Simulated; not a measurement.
# Quasiparticle gap of WO2 (2H monolayer), part 2 of 2

Wanted: the fundamental gap of WO2 (2H monolayer) with a many-body correction, and what it costs.

PBEsol, then G0W0 on it, plane waves, PAW. Known limits of the many-body steps: not at the basis limit; coarse mesh for a sheet; no spin-orbit coupling.

So far. Step 2 (The PBEsol band structure): The gap is indirect, with the least direct gap 0.53 eV higher.

**3. The quasiparticle correction**

G0W0 replaces the xc potential by the self-energy, built once from these orbitals. Only a window of levels is corrected, while the sums run over the empty bands that the input names. This step takes PAW set soft_1 files.

This step: G0W0 on PBEsol, plane waves, PAW; PAW set soft_1.

Input file input.yaml:

```yaml
crystal:
  lattice:
    - [2.8079840141, 0.0, 0.0]
    - [-1.4039920071, 2.4317854897, 0.0]
    - [0.0, 0.0, 28.1]
  atoms:
    - { symbol: W, position: [0.3333333333, 0.6666666667, 0.5] }
    - { symbol: O, position: [0.6666666667, 0.3333333333, 0.543690874] }
    - { symbol: O, position: [0.6666666667, 0.3333333333, 0.456309126] }
  periodic: [true, true, false]
kpoints:
  mp_grid: { grid: [6, 6, 1] }
hamiltonian:
  xc: pbesol
  pseudopotentials: { kind: paw, paw: { folder: soft_1 }, xc_functional: pbe }
scf:
  occupations: { method: fixed }
  convergence: { dr2_threshold: 1.0e-10 }
gw:
  n_empty_bands: 372
  ecut_chi: 90.0
  qp_bands: [v2, c2]
  qp_kpoints: band_edges
  screening: { model: contour_deformation }
```

Run with:

```
dft run input.yaml --threads 4 --pin off --max-ram 17510MiB --backend cpu --events-out ev --progress --plain --runs-dir out
```

Numbers of over 12 decimals in the logs are rounded to 6 here.

The program printed:

```text
[...]
Crystal: 3 atoms, lattice volume = 191.878 Å³
Basis set: ecut = 420 eV, 3777 PW (Γ)
Bands: 17, of which v1, the nominal top of the filled ones, is band 13 counted from 1 (12 counted from 0)
Symmetry: 12 space group operations
[...]
k-points: 7 of 36 (time reversal used)
[...]
SCF iter   1: F=—  HF=-11382.342935 eV  |F-HF|=—  |Δ(HF+E_count)|=         —  Δρ=6.68e-2  dr2=9.21e0  ethr=3.10e-3  ⟨swp⟩=7.9  Hψ=827  notcnv=0  defer=10
[...]
SCF iter  11: F=-11380.222976 eV  HF=-11380.222976 eV  |F-HF|=7.28e-12  |Δ(HF+E_count)|=  1.07e-10  Δρ=1.41e-7  dr2=5.35e-11  ethr=1.00e-12  ⟨swp⟩=12.4  Hψ=684  notcnv=0
SCF 1 converged in 11 iterations: F = -11380.222976 eV  dr2 = 5.35e-11
[...]
NSCF: frozen V_eff on 7 k-points
G₀W₀ screening: q 1/7
[... further progress lines ...]
SCF converged after 11 iterations
Free energy (F): -11380.222976 eV
[...]
Internal energy: -11380.222976 eV  (E = F + TS)
E sigma→0 (E₀):  -11380.222976 eV
Fermi energy:    -6.316725 eV
[...]
--- Band table (eV; the first three rows and the last of 7) ---
  k-point 0: bands = [... 9 lower, -10.9206, -10.9206, -9.9483, -6.3167, -4.3550, -4.3550, -3.3891, -3.3201]
  k-point 1: bands = [... 9 lower, -11.7191, -11.4169, -9.6119, -7.2301, -4.1886, -3.8695, -3.5511, -2.6283]
  k-point 2: bands = [... 9 lower, -12.2226, -10.8441, -9.7971, -8.2794, -3.3600, -3.1997, -2.9868, -1.4703]
  k-point 6: bands = [... 9 lower, -12.1731, -10.8412, -10.3162, -7.9495, -4.8826, -1.7227, -1.6002, -1.1162]
--- G₀W₀: contour deformation, 7 samples at zero and on the imaginary axis and 2 off it, 36 q-points, 372 empty bands' worth ---
  eigenvalues of the whole cell's RPA ε∞ on this k-mesh (on a slab, of 1 + 4πα/V) = 1.1170, 2.8210, 2.8210; static W/v taken at q = 0 is 0.560069
  bands read: the sum over 385 bands ends inside a degenerate multiplet in 1 slot, whose members it reads at an even weight; the widest, k=0: bands 385 to 386 (counted from 1) at 1/2 each
  gw.qp_kpoints: band_edges: 6 of 7 stored k-points solved, in 1 pass; an edge of the gap read off the rows below is read off those points alone
    valence top: of the k-points left out ik 5 came nearest to being solved in a further pass, in band 13 (counted from 1, as in the quasiparticle table): it holds the edge there only if its correction is more favourable than any solved in that band by at least 2.006 eV; those differ by 0.119 eV
    conduction bottom: of the k-points left out ik 5 came nearest to being solved in a further pass, in band 14 (counted from 1, as in the quasiparticle table): it holds the edge there only if its correction is more favourable than any solved in that band by at least 1.102 eV; those differ by 0.109 eV
    ik  band        ε_KS         Σx   Σc(E_QP)       V_xc       Z   E_QP_lin       E_QP  E_QP is
     0    12     -9.9483   -25.0730     4.9720   -19.5961  0.7019   -10.4627   -10.4532  root
     0    13     -6.3167   -21.9551     1.3354   -20.4292  0.7444    -6.5080    -6.5073  root
     0    14     -4.3550   -18.2066    -3.3410   -22.5692  0.7366    -3.3004    -3.3334  root
     0    15     -4.3550   -18.2066    -3.3410   -22.5692  0.7366    -3.3004    -3.3334  root
     1    12     -9.6119   -25.8759     4.8774   -20.5448  0.7080   -10.0723   -10.0656  root
     1    13     -7.2301   -22.7649     1.7410   -20.8097  0.7384    -7.4453    -7.4443  root
     1    14     -4.1886   -17.9312    -3.6272   -22.5754  0.7388    -3.1381    -3.1716  root
     1    15     -3.8695   -17.3237    -3.6501   -21.9422  0.7347    -2.8691    -2.9011  root
     2    12     -9.7971   -26.1707     5.0306   -20.6760  0.7010   -10.2685   -10.2612  root
     2    13     -8.2794   -22.0544     1.9893   -19.7644  0.7345    -8.5825    -8.5800  root
     2    14     -3.3600   -17.7536    -4.4311   -23.1890  0.7363    -2.3169    -2.3557  root
     2    15     -3.1997   -17.6598    -4.2369   -22.8773  0.7213    -2.1784    -2.2191  root
     3    12     -9.9345   -26.4024     5.1685   -20.7623  0.6978   -10.4140   -10.4061  root
     3    13     -7.7947   -22.3242     2.0754   -19.9396  0.7429    -8.1065    -8.1040  root
     3    14     -2.9589   -17.9570    -4.6199   -23.5438  0.7162    -1.9497    -1.9920  root
     3    15     -2.5524   -15.6816    -5.1008   -21.8444  0.7286    -1.4431    -1.4904  root
     4    12     -9.5510   -26.3978     4.9279   -21.0337  0.7081    -9.9937    -9.9872  root
     4    13     -8.3058   -22.3214     1.9689   -20.0786  0.7315    -8.5818    -8.5797  root
     4    14     -3.8044   -17.2723    -3.7892   -22.0371  0.7385    -2.7965    -2.8287  root
     4    15     -3.2085   -15.5110    -5.0696   -21.6292  0.7429    -2.1180    -2.1599  root
     6    12    -10.3162   -26.6526     5.2339   -20.9560  0.6880   -10.7870   -10.7788  root
     6    13     -7.9495   -22.0519     1.3754   -20.4730  0.7465    -8.1539    -8.1530  root
     6    14     -4.8826   -17.3664    -3.5864   -21.8656  0.7502    -3.9456    -3.9698  root
     6    15     -1.7227   -17.1610    -5.8312   -24.0686  0.6968    -0.5929    -0.6464  root
```

Run time: 3.5 min. Hardware: 4 threads of Arm Neoverse N1, shared host; peak memory 2.5 GiB; 13 min of CPU time.

Numbers from this step:

```
bands summed                                 : 385
plane waves in the screening matrix          : 367
q-points in the mesh                         : 36
G0W0 gap on the mesh                         : 2.537 eV
k of the valence top                         : 0, 0, 0
k of the conduction bottom                   : 0.3333, 0.3333, 0
starting gap on the mesh                     : 1.434 eV
Z at the valence top                         : 0.7444
Z at the conduction bottom                   : 0.7502
least direct G0W0 gap on the computed points : 3.174 eV
```

The gap on the mesh goes from 1.43 eV to 2.54 eV, a correction of +1.10 eV. Between the two edge states, bare exchange in place of the xc potential would open the gap by 6.03 eV, and correlation takes back 4.92 eV.

Limits: finite bands, cutoff and mesh; coarse mesh for a sheet; no spin-orbit coupling. v1 is the top filled band, c1 the lowest empty one. The levels before and after the correction (eV, zero at the valence-band top of each column):

|  | conduction bottom | valence top |
| --- | --- | --- |
| Kohn-Sham | 1.43 | 0.00 |
| G0W0 | 2.54 | 0.00 |

```
                        level  occupation  energy (eV)
Kohn-Sham                Γ v2           2       -3.632
Kohn-Sham                Γ v1           2        0.000
Kohn-Sham             Γ c1-c2           0        1.962
Kohn-Sham  (0.333 0.333 0) v2           2       -4.000
Kohn-Sham  (0.333 0.333 0) v1           2       -1.633
Kohn-Sham  (0.333 0.333 0) c1           0        1.434
Kohn-Sham  (0.333 0.333 0) c2           0        4.594
     G0W0                Γ v2           2       -3.946
     G0W0                Γ v1           2        0.000
     G0W0             Γ c1-c2           0        3.174
     G0W0  (0.333 0.333 0) v2           2       -4.272
     G0W0  (0.333 0.333 0) v1           2       -1.646
     G0W0  (0.333 0.333 0) c1           0        2.537
     G0W0  (0.333 0.333 0) c2           0        5.861
```

How the two edges are built up, in eV (the quasiparticle level is the starting level plus Σx plus Σc less Vxc):

```csv
run,edge,start,Σx,Σc,Vxc,Z,QP
G0W0,valence top,-6.32,-21.96,1.34,-20.43,0.74,-6.51
G0W0,conduction bottom,-4.88,-17.37,-3.59,-21.87,0.75,-3.97
```

**4. Spin-orbit coupling**

The many-body steps leave out spin-orbit coupling, so its effect is taken from a two-component run, with twice the bands.

This step: DFT, PBEsol with spin-orbit coupling, plane waves, PAW; PAW set soft_1.

Input file input.yaml:

```yaml
crystal:
  lattice:
    - [2.8079840141, 0.0, 0.0]
    - [-1.4039920071, 2.4317854897, 0.0]
    - [0.0, 0.0, 28.1]
  atoms:
    - { symbol: W, position: [0.3333333333, 0.6666666667, 0.5] }
    - { symbol: O, position: [0.6666666667, 0.3333333333, 0.543690874] }
    - { symbol: O, position: [0.6666666667, 0.3333333333, 0.456309126] }
  periodic: [true, true, false]
kpoints:
  mp_grid: { grid: [9, 9, 1] }
  band_path:
    path:
      - [0, 0, 0]
      - [0.5, 0, 0]
      - [0.3333333333333, 0.3333333333333, 0]
      - [0, 0, 0]
    npoints: 10
hamiltonian:
  xc: pbesol
  pseudopotentials: { kind: paw_fr, paw: { folder: soft_1 }, xc_functional: pbe }
scf:
  occupations: { method: fixed }
  n_extra_bands: 10
magnetization:
  noncollinear: true
  spin_orbit: true
output:
  eigenvalues: true
```

The program printed:

```text
[...]
non-collinear run that drives no moment, with spin-orbit: no starting moment large enough to seed its density (crystal.atoms[].spin), no starting occupations that ask for one, no magnetisation constraint and no magnetic field, so the semilocal B_xc is pinned to zero
Crystal: 3 atoms, lattice volume = 191.878 Å³
Basis set: ecut = 420 eV, 3777 PW (Γ)
Bands: 36, of which v1, the nominal top of the filled ones, is band 26 counted from 1 (25 counted from 0)
Symmetry: 12 space group operations + 12 with time reversal
[...]
k-points: 12 of 81 (time reversal used)
Projection manifold: j_resolved (fully-relativistic pseudo-atomic orbitals)
[...]
SCF iter   1: F=—  HF=-11406.525923 eV  |F-HF|=—  |Δ(HF+E_count)|=         —  Δρ=6.73e-2  dr2=9.42e0  dr2_m=0.00e0 (ungated)  ethr=3.10e-3  |M|=0.00e0 ∫|m|=0.00e0 μB  |m|>n=0.0e0 m-floor=0.0e0 τ_xc=0.0e0  β_m=0.30  ⟨swp⟩=7.8  Hψ=2735  notcnv=0  defer=63
[...]
SCF iter   8: F=-11404.349996 eV  HF=-11404.349996 eV  |F-HF|=4.02e-8  |Δ(HF+E_count)|=   3.90e-7  Δρ=7.17e-6  dr2=6.82e-8  dr2_m=0.00e0 (ungated)  ethr=3.85e-10  |M|=0.00e0 ∫|m|=0.00e0 μB  |m|>n=0.0e0 m-floor=0.0e0 τ_xc=0.0e0  ⟨swp⟩=29.9  Hψ=5080  notcnv=0
SCF 1 converged in 8 iterations: F = -11404.349996 eV  dr2 = 6.82e-8
[...]
SCF converged after 8 iterations
Magnetization: |M| = 0.0000 μB,  M = (+0.0000, +0.0000, +0.0000) μB
Absolute magnetization: 0.0000 μB (∫|m|)
  site 0: m = (+0.0000, +0.0000, +0.0000) μB, |m| = 0.0000 μB  (R = 0.84 Å)
  site 1: m = (+0.0000, +0.0000, +0.0000) μB, |m| = 0.0000 μB  (R = 0.84 Å)
  site 2: m = (+0.0000, +0.0000, +0.0000) μB, |m| = 0.0000 μB  (R = 0.84 Å)
Free energy (F): -11404.349996 eV
[...]
Internal energy: -11404.349996 eV  (E = F + TS)
E sigma→0 (E₀):  -11404.349996 eV
Fermi energy:    -6.325505 eV
[...]
--- Band table (eV; the first three rows and the last of 12) ---
  k-point 0: bands = [... 22 lower, -9.9489, -9.9489, -6.3255, -6.3255, -4.5686, -4.5686, -4.1491, -4.1491, ... 6 higher]
  k-point 1: bands = [... 22 lower, -9.6971, -9.6971, -6.7528, -6.7528, -4.4419, -4.4419, -4.0141, -4.0141, ... 6 higher]
  k-point 2: bands = [... 22 lower, -9.6276, -9.6276, -7.7331, -7.7331, -4.1161, -4.1161, -3.6746, -3.6746, ... 6 higher]
  k-point 11: bands = [... 22 lower, -10.3400, -10.2924, -8.1359, -7.7447, -4.9065, -4.8878, -2.0104, -1.8121, ... 6 higher]
```

It took 30 s on 4 threads; peak memory 0.84 GiB; 1.9 min of CPU time.

Numbers from this step:

| Property | Result |
| --- | --- |
| filled bands | 26 |
| gap | 1.419 eV |
| valence top at | Γ |
| conduction bottom at | K |
| least direct gap | 1.757 eV |
| cell height | 28.1 Å |
| thickness between outer atoms | 2.455 Å |
| ionisation potential (top face) | 6.325 eV |
| electron affinity (top face) | 4.906 eV |

The gap stands −0.02 eV against PBEsol.

With spin-orbit coupling the PBEsol gap goes from 1.434 eV to 1.419 eV, a change of −0.015 eV, read at the same corners and edge points and on the mesh. Added to the G0W0 gap, 2.537 eV, it gives 2.522 eV.

**5. Summary of results**

* PBEsol gap: 1.43 eV, indirect
* G0W0 gap on the mesh: 2.54 eV, from k = Γ to k = (0.333, 0.333, 0.000)
* with the spin-orbit change: 2.52 eV
* GW settings: 6×6×1 mesh, 372 empty bands, screening to 90 eV, PAW set soft_1 files
* known limits: not at the basis limit; coarse mesh for a sheet

What this shows: The correction moves the gap on the mesh from 1.43 eV to 2.54 eV (+1.10 eV): the valence edge shifts by −0.19 eV and the conduction edge by +0.91 eV on the run's own scale; in a sheet such absolute shifts are far from their band limit. Z is 0.74 and 0.75 at the edges, as usual for well-defined quasiparticles. The GW step took 3.5 min, about 38 times the 5.5 s of the PBEsol step. Bands and cutoff are finite, so the gap is not at the basis limit. The miss can reach some tenths of an eV and take either sign; the mesh is an error of its own. The mesh in the plane is coarse for a sheet; gap and any exciton binding can still move on denser ones.

[Paths, hosts, dates, memory and timing lines, banners, echoed tables and standing remarks are left out of the program output.]

[Logs are printed without paths, hosts, clocks, repeated set-up lines and the standing remarks that a program may print on its own settings, such as how far it seeks lower states.]

[Runs of the session that timed out or met a known fault of the program may be left out.]

[Cells called generated may have been cut or substituted from an entry of the Crystallography Open Database or the Materials Project.]

[Hosts, paths, dates, database ids (printed as entryN), source tags and the programs' standing remarks are cut or masked in the printed files.]
